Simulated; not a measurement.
# Cl on Mo(110): change of the work function, part 4 of 5

How does Cl on the longbridge site change the work function of Mo(110) as the layer fills?

Plane-wave DFT, RPBE, built-in PAW (the session's first sound run).

So far, work function, upper face (eV): step 2 (the clean slab) 4.46; step 3 (37 atoms, coverage 0.111 ML, cell 3x3) 4.39; step 4 (17 atoms, coverage 0.25 ML, cell 2x2) 4.34; step 5 (18 atoms, coverage 0.5 ML, cell 2x2) 4.34.

## 6. The covered slab, k-mesh 12×12×1, coverage 1 ML

System of this step: Cl/Mo(110). The cell holds 5 atoms: 4 Mo and 1 Cl. Cell: a = 2.728 Å, b = 2.728 Å, c = 26.841 Å, α = 90.0°, β = 90.0°, γ = 70.5°. Vacuum lies along c.

Another coverage, to see how the dipoles act on each other as their distance changes.

input.yaml reads:

```yaml
crystal:
  lattice:
    - [2.2273863607, -1.575, 0.0]
    - [2.2273863607, 1.575, 0.0]
    - [0.0, 0.0, 26.8414280304]
  atoms:
    - { symbol: Mo, position: [0.0, 0.0, 0.3353025774] }
    - { symbol: Mo, position: [0.5, 0.5, 0.4182857316] }
    - { symbol: Mo, position: [0.0, 0.0, 0.5028417709] }
    - { symbol: Mo, position: [0.5, 0.5, 0.5835453472] }
    - { symbol: Cl, position: [0.0, 0.0, 0.6646974226] }
kpoints:
  mp_grid: { grid: [12, 12, 1] }
hamiltonian:
  xc: rpbe
scf:
  occupations: { method: fermi_dirac, width: 0.1 }
  convergence: { dr2_threshold: 1.0e-08 }
efield:
  axis: 3
  dipole_correction: true
  ramp_position: 0.97
  ramp_width: 0.06
relax:
  f_tol: 0.02
  max_steps: 60
  constraints: [{ sites: [0, 1] }]
output:
  bader: true
  write_potential: true
  write_density: true
  volumetric_format: npy
```

Run with:

```sh
> dft run input.yaml --threads 4 --pin off --max-ram 12288MiB --backend cpu --events-out ev --progress --plain --runs-dir out
```

Numbers of over 12 decimals in the logs are rounded to 6 here.

Log:

```text
[...]
Crystal: 5 atoms, lattice volume = 188.327 Å³
Basis set: ecut = 420 eV, 3751 PW (Γ), exchange–correlation on 40×40×360 points (8 copies of the dense FFT grid, shifted against one another)
Bands: 38, of which v1, the nominal top of the filled ones, is band 32 counted from 1 (31 counted from 0)
Symmetry: 4 space group operations
[...]
- { symbol: Mo, position: [0.5, 0.5, 0.585697] }
[...]
--- Bader charges: 5 sites ---
  site symbol  charge [e]  shift [e]
     0     Mo     -0.0628     0.0000
     1     Mo      0.0674     0.0000
     2     Mo      0.0368     0.0000
     3     Mo      0.4492     0.0003
     4     Cl     -0.4907     0.0002
  estimated error of the sums over rays = 5.5e-4 e
[key lines of the parts left out:]
SCF converged after 7 iterations
Free energy (F): -20933.608944 eV
Fermi energy:    5.201386 eV
Dipole field:    D = -0.008626 V/Å  (p = -0.008978 e·Å, saw-weighted, corrected)
Work function:   Φ+ = 4.6840 eV   Φ− = 4.4524 eV
```

Wall time 43 s (4 threads of Arm Neoverse V1, shared host); peak memory 0.63 GiB.

The steps of the relaxation:

```csv
step,energy less that of the first step (eV),largest force component (eV/Å)
1,0.0000,1.0669
2,-0.1010,0.2044
3,-0.1031,0.0468
4,-0.1033,0.0073
```

The run keeps the 4 symmetry operations that it works with, so distortions that break them were not tested.

The atoms that moved most (Å):

```csv
atom,dx,dy,dz,length
Cl5,0.000,0.000,-0.137,0.137
Mo4,0.000,0.000,0.058,0.058
Mo3,0.000,0.000,-0.020,0.020
```

The relaxation took 4 steps and lowered the energy by 0.10 eV; the largest force on the free atoms ends at 0.0073 eV/Å.

The covered face has 4.68 eV, +0.22 eV against the clean one; the bare back face has moved by -0.08 eV, a measure of how thin the slab is.

## 7. Work function against coverage

This step: plane-wave DFT, RPBE, built-in PAW; work function against coverage.

The runs are now put side by side.

This step gave:

- work function of the clean face: 4.461 eV
- largest change of the work function: 0.2232 eV

Work function of the covered face against coverage:

```csv
coverage (adsorbates/nm²),work function of the covered face (eV)
0.00,4.46
1.58,4.39
3.56,4.34
7.13,4.34
14.25,4.68
```

The dipole per adsorbate comes from the change of the cell's dipole. Coverage, by row:

```csv
coverage (1/nm²),coverage (ML),work function (eV),change (eV),"dipole per adsorbate, positive end outwards (debye)",mean height of the added atoms over the highest substrate atom (Å)
1.583,0.1111,4.391,-0.06957,0.085,1.968
3.563,0.25,4.338,-0.1227,0.063,1.988
7.126,0.5,4.336,-0.1244,0.022,2.013
14.25,1,4.684,0.2232,-0.057,1.983
```

## 8. The 0.25 ML cell at another level of theory, cutoff 500 eV, functional r2SCAN

This step: plane-wave DFT, r2SCAN, built-in PAW.

System of this step: Cl/Mo(110). The cell holds 17 atoms: 16 Mo and 1 Cl. Its edges and angles: a = 5.456 Å, b = 5.456 Å, c = 26.841 Å, α = 90.0°, β = 90.0°, γ = 70.5°. Vacuum lies along c.

The geometry is kept and the functional is r2SCAN; other changes against the main runs: cutoff 420 → 500.

input.yaml reads:

```yaml
crystal:
  lattice:
    - [4.4547727214, -3.15, 0.0]
    - [4.4547727214, 3.15, 0.0]
    - [0.0, 0.0, 26.8414280304]
  atoms:
    - { symbol: Mo, position: [0.0, 0.0, 0.3353025774] }
    - { symbol: Mo, position: [0.25, 0.25, 0.4182857316] }
    - { symbol: Mo, position: [0.0, 0.0, 0.5023022116] }
    - { symbol: Mo, position: [0.2569746629, 0.2569746629, 0.584375744] }
    - { symbol: Mo, position: [0.0, 0.5, 0.3353025774] }
    - { symbol: Mo, position: [0.25, 0.75, 0.4182857316] }
    - { symbol: Mo, position: [0.0, 0.5, 0.503663026] }
    - { symbol: Mo, position: [0.2510893606, 0.7489106394, 0.5838257904] }
    - { symbol: Mo, position: [0.5, 0.0, 0.3353025774] }
    - { symbol: Mo, position: [0.75, 0.25, 0.4182857316] }
    - { symbol: Mo, position: [0.5, 0.0, 0.503663026] }
    - { symbol: Mo, position: [0.7489106394, 0.2510893606, 0.5838257904] }
    - { symbol: Mo, position: [0.5, 0.5, 0.3353025774] }
    - { symbol: Mo, position: [0.75, 0.75, 0.4182857316] }
    - { symbol: Mo, position: [0.5, 0.5, 0.5007911318] }
    - { symbol: Mo, position: [0.7430253371, 0.7430253371, 0.584375744] }
    - { symbol: Cl, position: [0.0, 0.0, 0.6584301672] }
kpoints:
  mp_grid: { grid: [6, 6, 1] }
hamiltonian:
  xc: r2scan
scf:
  occupations: { method: fermi_dirac, width: 0.1 }
  convergence: { dr2_threshold: 1.0e-08 }
efield:
  axis: 3
  dipole_correction: true
  ramp_position: 0.97
  ramp_width: 0.06
output:
  write_potential: true
  write_density: true
  volumetric_format: npy
```

Log:

```text
[...]
Crystal: 17 atoms, lattice volume = 753.307 Å³
Basis set: ecut = 500 eV, 18999 PW (Γ), exchange–correlation on 160×160×800 points (64 copies of the dense FFT grid, shifted against one another)
Bands: 139, of which v1, the nominal top of the filled ones, is band 116 counted from 1 (115 counted from 0)
Symmetry: 4 space group operations
[...]
k-points: 13 of 36
[...]
SCF iter   1: F=—  HF=-80557.436411 eV  |F-HF|=—  |Δ(HF+E_count)|=         —  Δρ=6.79e-3  dr2=1.18e0  dr2_τ=3.28e-1  ethr=1.77e-3  p=0.065 e·Å  D=1.55e-2 V/Å  ΔV_dip=-0.42 eV  dr2_dipole=2.22e-1  V_vac-E_F(+/−)=4.34/4.76 eV  ⟨swp⟩=9.0  Hψ=9075  notcnv=0
[...]
SCF iter  10: F=-80557.451758 eV  HF=-80557.451758 eV  |F-HF|=8.59e-10  |Δ(HF+E_count)|=   1.11e-8  Δρ=6.33e-7  dr2=6.43e-9  dr2_τ=7.84e-10  ethr=4.33e-12  p=0.033 e·Å  D=7.85e-3 V/Å  ΔV_dip=-0.21 eV  dr2_dipole=6.93e-10  V_vac-E_F(+/−)=4.49/4.70 eV  ⟨swp⟩=6.9  Hψ=5138  notcnv=0
SCF 1 converged in 10 iterations: F = -80557.451758 eV  dr2 = 6.43e-9
[...]
SCF converged after 10 iterations
Free energy (F): -80557.451758 eV
[...]
Internal energy: -80557.031869 eV  (E = F + TS)
E sigma→0 (E₀):  -80557.241814 eV
Entropy (-TS):   -0.419889 eV (-24.699 meV/atom)
Fermi energy:    4.322708 eV
Dipole field:    D = 0.007833 V/Å  (p = 0.032610 e·Å, saw-weighted, corrected)
Work function:   Φ+ = 4.4916 eV   Φ− = 4.7019 eV
[...]
--- Band table (eV; the first three rows and the last of 13) ---
  k-point 0: bands = [... 112 lower, 4.9678, 5.0558, 5.2111, 5.2403, 5.4269, 5.4343, 5.4421, 5.6179, ... 19 higher]
  k-point 1: bands = [... 112 lower, 4.6996, 4.7989, 4.9100, 5.0006, 5.0574, 5.2350, 5.3863, 5.4512, ... 19 higher]
  k-point 2: bands = [... 112 lower, 3.8403, 3.9474, 4.2117, 4.4922, 4.7527, 4.8380, 4.9550, 4.9978, ... 19 higher]
  k-point 12: bands = [... 112 lower, 3.5199, 3.5413, 3.5583, 3.5663, 3.6257, 3.6851, 4.0022, 4.0795, ... 19 higher]
```

The job ended after 2.3 min (4 threads; peak memory 4.4 GiB).

In the SCF lines HF is the Harris–Foulkes energy and dr2 the Hartree energy of the density residual, in eV; the loop may stop once dr2 is under the threshold and the program's other checks hold. Hψ counts applications of the Hamiltonian.

This step gave:

```yaml
energy_at_zero_smearing: -80557.2418 eV
work_function_upper_face: 4.492 eV
work_function_lower_face: 4.702 eV
dipole_along_the_normal: 0.03261 e·Å
step_between_the_vacuum_levels: -0.2103 eV
```

The work function comes to 4.49 eV, +0.15 eV from the first level.

## 9. The 0.25 ML cell at another level of theory, cutoff 420 eV, functional revpbe

This step: plane-wave DFT, revPBE, built-in PAW.

The geometry is kept and the functional is revPBE.

input.yaml, as its differences from that of step 8:

```diff
@@ -26,3 +26,3 @@
 hamiltonian:
-  xc: r2scan
+  xc: revpbe
 scf:
```

Log:

```text
[...]
Crystal: 17 atoms, lattice volume = 753.307 Å³
Basis set: ecut = 420 eV, 14741 PW (Γ)
Bands: 139, of which v1, the nominal top of the filled ones, is band 116 counted from 1 (115 counted from 0)
Symmetry: 4 space group operations
[...]
k-points: 13 of 36
[...]
SCF iter   1: F=—  HF=-80451.614604 eV  |F-HF|=—  |Δ(HF+E_count)|=         —  Δρ=3.59e-3  dr2=9.65e-1  ethr=1.77e-3  p=0.065 e·Å  D=1.55e-2 V/Å  ΔV_dip=-0.42 eV  dr2_dipole=2.04e-1  V_vac-E_F(+/−)=4.32/4.74 eV  ⟨swp⟩=8.9  Hψ=8849  notcnv=0
[...]
SCF iter  10: F=-80451.600782 eV  HF=-80451.600782 eV  |F-HF|=1.30e-9  |Δ(HF+E_count)|=   1.95e-8  Δρ=5.58e-7  dr2=4.48e-9  ethr=4.33e-12  p=0.028 e·Å  D=6.65e-3 V/Å  ΔV_dip=-0.18 eV  dr2_dipole=3.26e-10  V_vac-E_F(+/−)=4.34/4.52 eV  ⟨swp⟩=6.7  Hψ=5095  notcnv=0
SCF 1 converged in 10 iterations: F = -80451.600782 eV  dr2 = 4.48e-9
[...]
SCF converged after 10 iterations
Free energy (F): -80451.600782 eV
[...]
Internal energy: -80451.141899 eV  (E = F + TS)
E sigma→0 (E₀):  -80451.371341 eV
Entropy (-TS):   -0.458883 eV (-26.993 meV/atom)
Fermi energy:    4.456387 eV
Dipole field:    D = 0.006640 V/Å  (p = 0.027642 e·Å, saw-weighted, corrected)
Work function:   Φ+ = 4.3417 eV   Φ− = 4.5199 eV
[...]
--- Band table (eV; the first three rows and the last of 13) ---
  k-point 0: bands = [... 112 lower, 5.0102, 5.1641, 5.3182, 5.3367, 5.5218, 5.5345, 5.5686, 5.5895, ... 19 higher]
  k-point 1: bands = [... 112 lower, 4.8518, 4.9008, 5.0590, 5.1401, 5.1773, 5.2975, 5.4263, 5.4525, ... 19 higher]
  k-point 2: bands = [... 112 lower, 4.0462, 4.1325, 4.3455, 4.6149, 4.8412, 4.9405, 5.0739, 5.0881, ... 19 higher]
  k-point 12: bands = [... 112 lower, 3.7247, 3.7386, 3.7391, 3.7705, 3.8020, 3.8633, 4.1698, 4.2097, ... 19 higher]
```

Elapsed: 68 s, on 4 threads; peak memory 2.8 GiB; 4.4 min of CPU time.

Numbers from this step:

| Property | Result |
| --- | --- |
| energy at zero smearing | -80451.3713 eV |
| work function, upper face | 4.342 eV |
| work function, lower face | 4.520 eV |
| dipole along the normal | 0.02764 e·Å |
| step between the vacuum levels | -0.1782 eV |

The work function comes to 4.34 eV, +0.00 eV from the first level.

## 10. The 0.25 ML cell at another level of theory, cutoff 420 eV, functional LDA

This step: plane-wave DFT, LDA, built-in PAW.

The geometry is kept and the functional is LDA.

input.yaml, as its differences from that of step 9:

```diff
@@ -26,3 +26,3 @@
 hamiltonian:
-  xc: revpbe
+  xc: lda
 scf:
```

Log:

```text
[...]
Crystal: 17 atoms, lattice volume = 753.307 Å³
Basis set: ecut = 420 eV, 14741 PW (Γ)
Bands: 139, of which v1, the nominal top of the filled ones, is band 116 counted from 1 (115 counted from 0)
Symmetry: 4 space group operations
[...]
k-points: 13 of 36
[...]
k-point 0: bands = [... 112 lower, 4.6148, 4.7937, 4.9291, 4.9473, 5.1381, 5.1568, 5.1704, 5.1814, ... 19 higher]
  k-point 1: bands = [... 112 lower, 4.4739, 4.5207, 4.6898, 4.7643, 4.7955, 4.8872, 5.0266, 5.0442, ... 19 higher]
  k-point 2: bands = [... 112 lower, 3.6720, 3.7544, 3.9505, 4.2330, 4.4501, 4.5433, 4.6763, 4.7197, ... 19 higher]
  k-point 12: bands = [... 112 lower, 3.3419, 3.3509, 3.3544, 3.3975, 3.4296, 3.4860, 3.7895, 3.8199, ... 19 higher]
[key lines of the parts left out:]
SCF converged after 10 iterations
Free energy (F): -78520.766640 eV
Fermi energy:    4.072081 eV
Dipole field:    D = 0.008175 V/Å  (p = 0.034033 e·Å, saw-weighted, corrected)
Work function:   Φ+ = 4.7259 eV   Φ− = 4.9454 eV
```

The job ended after 69 s (4 threads; peak memory 2.8 GiB; 4.4 min of CPU time).

The work function comes to 4.73 eV, +0.39 eV from the first level.

## 11. The series together

Times are for 4 threads of Arm Neoverse V1, shared host. The series side by side:

```csv
no.,functional,"work function, upper face (eV)",dipole along the normal (e·Å),time,memory (GiB)
1,r2scan,4.492,0.03261,2.3 min,4.4
2,revpbe,4.342,0.02764,68 s,2.8
3,lda,4.726,0.03403,69 s,2.8
```

## 12. Varying the input: hamiltonian.dispersion = "d4"

This step: plane-wave DFT, RPBE, built-in PAW, but for the change named below.

System of this step: Cl/Mo(110). The cell holds 5 atoms: 4 Mo and 1 Cl. Its edges and angles: a = 2.728 Å, b = 2.728 Å, c = 26.841 Å, α = 90.0°, β = 90.0°, γ = 70.5°. Vacuum lies along c.

A run with a changed input: it repeats the earlier run at 1 ML with hamiltonian.dispersion to d4.

input.yaml, the sections that differ from step 10:

```yaml
crystal:
  lattice:
    - [2.2273863607, -1.575, 0.0]
    - [2.2273863607, 1.575, 0.0]
    - [0.0, 0.0, 26.8414280304]
  atoms:
    - { symbol: Mo, position: [0.0, 0.0, 0.3353025774] }
    - { symbol: Mo, position: [0.5, 0.5, 0.4182857316] }
    - { symbol: Mo, position: [0.0, 0.0, 0.5028417709] }
    - { symbol: Mo, position: [0.5, 0.5, 0.5835453472] }
    - { symbol: Cl, position: [0.0, 0.0, 0.6646974226] }
kpoints:
  mp_grid: { grid: [12, 12, 1] }
hamiltonian:
  xc: rpbe
  dispersion: d4
relax:
  f_tol: 0.02
  max_steps: 60
  constraints: [{ sites: [0, 1] }]
output:
  bader: true
  write_potential: true
  write_density: true
  volumetric_format: npy
# scf, efield: as in step 10
```

Log:

```text
[...]
Crystal: 5 atoms, lattice volume = 188.327 Å³
Basis set: ecut = 420 eV, 3751 PW (Γ), exchange–correlation on 40×40×360 points (8 copies of the dense FFT grid, shifted against one another)
Bands: 38, of which v1, the nominal top of the filled ones, is band 32 counted from 1 (31 counted from 0)
Symmetry: 4 space group operations
[...]
k-points: 43 of 144
[...]
SCF iter   1: F=—  HF=-20937.946762 eV  |F-HF|=—  |Δ(HF+E_count)|=         —  Δρ=5.69e-3  dr2=1.45e0  ethr=1.77e-3  p=-0.034 e·Å  D=-3.31e-2 V/Å  ΔV_dip=0.89 eV  dr2_dipole=5.28e-1  V_vac-E_F(+/−)=5.52/4.63 eV  ⟨swp⟩=9.5  Hψ=17928  notcnv=0  defer=3
[...]
SCF iter   9: F=-20937.921735 eV  HF=-20937.921735 eV  |F-HF|=7.83e-9  |Δ(HF+E_count)|=   3.28e-8  Δρ=1.51e-6  dr2=9.38e-9  ethr=1.59e-11  p=-0.028 e·Å  D=-2.66e-2 V/Å  ΔV_dip=0.71 eV  dr2_dipole=2.45e-10  V_vac-E_F(+/−)=5.17/4.45 eV  ⟨swp⟩=8.6  Hψ=13372  notcnv=0
WARN: dispersion: an atom stands within reach of a switch of its C6 between two reference coordination numbers of its element: through that C6 alone, e_disp changes by 0.025 eV or more while the distances to its neighbours run over a stretch of 0.05 Å that contains this geometry (sites counted from 0 in the run's list of atoms or, in a supercell that it derives, in that cell's: here a list of 5) — site 0 (Mo): coordination number 8.416 (about 8.13 to 8.70 with every neighbour 0.05 Å farther or nearer), switch near 8.187 between the references 10.779 (weight 1.00) and 5.596 (weight 0.00), e_disp changing by some 0.04 eV. [rest of the remark cut]
SCF 1 converged in 9 iterations: F = -20937.921735 eV  dr2 = 9.38e-9
[...]
relax step   1: F+E_penalty+E_count = -20937.92173463 eV  Δ(F+E_penalty+E_count) = +0.000e0 eV  max|allowed force component| = 1.047e0 eV/Å  Δτ_max = 0.0000 Å  (9 SCF iters, accepted)
Bands: 44, of which v1, the nominal top of the filled ones, is band 32 counted from 1 (31 counted from 0)
[...]
SCF iter   9: F=-20938.075543 eV  HF=-20938.075543 eV  |F-HF|=1.03e-8  |Δ(HF+E_count)|=   5.78e-8  Δρ=6.39e-7  dr2=9.41e-10  ethr=1.59e-11  p=-0.007 e·Å  D=-7.19e-3 V/Å  ΔV_dip=0.19 eV  dr2_dipole=1.57e-12  V_vac-E_F(+/−)=4.66/4.46 eV  ⟨swp⟩=9.9  Hψ=12434  notcnv=0
[...]
SCF 2 converged in 9 iterations: F = -20938.075543 eV  dr2 = 9.41e-10
relax step   2: F+E_penalty+E_count = -20938.07554312 eV  Δ(F+E_penalty+E_count) = -1.538e-1 eV  max|allowed force component| = 1.793e-1 eV/Å  Δτ_max = 0.1945 Å  (9 SCF iters, accepted)
[...]
SCF iter   8: F=-20938.076487 eV  HF=-20938.076487 eV  |F-HF|=5.79e-8  |Δ(HF+E_count)|=   3.39e-7  Δρ=2.54e-6  dr2=9.12e-9  ethr=1.59e-11  p=-0.005 e·Å  D=-4.87e-3 V/Å  ΔV_dip=0.13 eV  dr2_dipole=3.53e-10  V_vac-E_F(+/−)=4.62/4.49 eV  ⟨swp⟩=8.8  Hψ=14411  notcnv=0
[...]
SCF 3 converged in 8 iterations: F = -20938.076487 eV  dr2 = 9.12e-9
relax step   3: F+E_penalty+E_count = -20938.07648699 eV  Δ(F+E_penalty+E_count) = -9.439e-4 eV  max|allowed force component| = 2.370e-1 eV/Å  Δτ_max = 0.1535 Å  (8 SCF iters, accepted)
SCF iter   1: F=—  HF=-20938.091235 eV  |F-HF|=—  |Δ(HF+E_count)|=         —  Δρ=4.48e-3  dr2=8.72e-2  ethr=1.81e-3  p=-0.005 e·Å  D=-4.87e-3 V/Å  ΔV_dip=0.13 eV  dr2_dipole=7.09e-3  V_vac-E_F(+/−)=4.61/4.48 eV  ⟨swp⟩=4.4  Hψ=4190  notcnv=0  defer=31
[...]
SCF iter   8: F=-20938.085875 eV  HF=-20938.085875 eV  |F-HF|=1.08e-8  |Δ(HF+E_count)|=   1.31e-7  Δρ=9.75e-7  dr2=2.31e-9  ethr=1.59e-11  p=-0.005 e·Å  D=-5.11e-3 V/Å  ΔV_dip=0.14 eV  dr2_dipole=1.69e-10  V_vac-E_F(+/−)=4.61/4.48 eV  ⟨swp⟩=10.2  Hψ=12708  notcnv=0
[...]
SCF 4 converged in 8 iterations: F = -20938.085875 eV  dr2 = 2.31e-9
relax step   4: F+E_penalty+E_count = -20938.08587508 eV  Δ(F+E_penalty+E_count) = -9.388e-3 eV  max|allowed force component| = 1.101e-2 eV/Å  Δτ_max = 0.0651 Å  (8 SCF iters, accepted)
[...]
SCF converged after 8 iterations
Free energy (F): -20938.085875 eV
[...]
Internal energy: -20937.960023 eV  (E = F + TS)
E sigma→0 (E₀):  -20938.022949 eV
Entropy (-TS):   -0.125852 eV (-25.170 meV/atom)
Fermi energy:    5.216804 eV
Dipole field:    D = -0.005095 V/Å  (p = -0.005302 e·Å, saw-weighted, corrected)
Work function:   Φ+ = 4.6132 eV   Φ− = 4.4764 eV
[...]
--- Forces (eV/Å), atoms counted from 1 ---
  atom   1  Mo     0.00000000     0.00000000     0.68147642
  atom   2  Mo     0.00000000    -0.00000000    -0.69855482
  atom   3  Mo     0.00000000    -0.00000000    -0.00036858
  atom   4  Mo     0.00000000     0.00000000     0.00644840
  atom   5  Cl     0.00000000     0.00000000     0.01100676
  max |Σ_I F_I| component: 8.18e-6 eV/Å
--- Band table (eV; the first three rows and the last of 43) ---
  k-point 0: bands = [... 28 lower, 3.8118, 4.3559, 4.4849, 5.0239, 5.8508, 5.8571, 6.1291, 6.5137, ... 8 higher]
  k-point 1: bands = [... 28 lower, 3.8911, 4.1908, 4.5510, 4.7590, 5.5023, 5.8844, 6.0620, 6.2688, ... 8 higher]
  k-point 2: bands = [... 28 lower, 3.6030, 4.3475, 4.4086, 4.6420, 5.1336, 5.7957, 6.0844, 6.2138, ... 8 higher]
  k-point 42: bands = [... 28 lower, 3.9504, 5.3555, 5.8537, 5.9890, 6.3459, 6.5702, 7.8537, 8.2031, ... 8 higher]
--- Relaxed structure (4 steps of the walk, 4 accepted, 0 SCFs on fresh bases) ---
  F+E_penalty+E_count = -20938.08587508 eV   max|allowed force component| = 1.101e-2 eV/Å
  atoms:
    - { symbol: Mo, position: [0.0, 0.0, 0.3353025774] }
    - { symbol: Mo, position: [0.5, 0.5, 0.4182857316] }
[...]
- { symbol: Mo, position: [0.5, 0.5, 0.581380] }
    - { symbol: Cl, position: [4.984654813863906e-18, -4.984654813863906e-18, 0.654159] }
--- Bader charges: 5 sites ---
  site symbol  charge [e]  shift [e]
     0     Mo     -0.0636     0.0000
     1     Mo      0.0670     0.0000
     2     Mo      0.0391     0.0001
     3     Mo      0.4561     0.0003
     4     Cl     -0.4986     0.0003
  estimated error of the sums over rays = 5.2e-4 e
```

The job ended after 46 s (4 threads; peak memory 0.63 GiB; 3.1 min of CPU time).

Step by step:

```csv
step,energy less that of the first step (eV),largest force component (eV/Å)
1,0.0000,1.0467
2,-0.1538,0.1793
3,-0.1548,0.2370
4,-0.1641,0.0110
```

The run keeps the 4 symmetry operations that it works with, so distortions that break them were not tested.

The atoms that moved most (Å):

```csv
atom,dx,dy,dz,length
Cl5,0.000,0.000,-0.283,0.283
Mo3,0.000,0.000,-0.082,0.082
Mo4,0.000,0.000,-0.058,0.058
```

The relaxed structure:

```xyz
5
Lattice="2.2274 -1.5750 0.0000 2.2274 1.5750 0.0000 0.0000 0.0000 26.8414" Properties=species:S:1:pos:R:3
Mo    0.0000    0.0000    9.0000
Mo    2.2274    0.0000   11.2274
Mo    0.0000    0.0000   13.4153
Mo    2.2274    0.0000   15.6051
Cl    0.0000    0.0000   17.5586
```

Numbers from this step:

```yaml
energy_at_zero_smearing: -20938.0229 eV
work_function_upper_face: 4.613 eV
work_function_lower_face: 4.476 eV
dipole_along_the_normal: -0.005302 e·Å
step_between_the_vacuum_levels: 0.1367 eV
```

```csv
quantity,this run,earlier run,difference
"work function, upper face (eV)",4.613,4.684,-0.071
"work function, lower face (eV)",4.476,4.452,0.024
dipole along the normal (e·Å),-0.005302,-0.008978,0.0037
```

What moves beyond 0.01 in its unit (for the dipole 0.5 % and 5e-5 e·Å): dipole along the normal (+0.00368 e·Å), work function, upper face (-0.0708 eV) and work function, lower face (+0.024 eV).

(Continued in part 5 of 5.)

[Logs are printed without paths, hosts, clocks, repeated set-up lines and the standing remarks that a program may print on its own settings, such as how far it seeks lower states.]

[Hosts, paths, dates, database ids (printed as entryN), source tags and the programs' standing remarks are cut or masked in the printed files.]

[Maps of the electrostatic potential energy from the program leave out the sawtooth potential of an applied field or a dipole correction, so their vacuum need not be flat; planar profiles and work functions include it.]
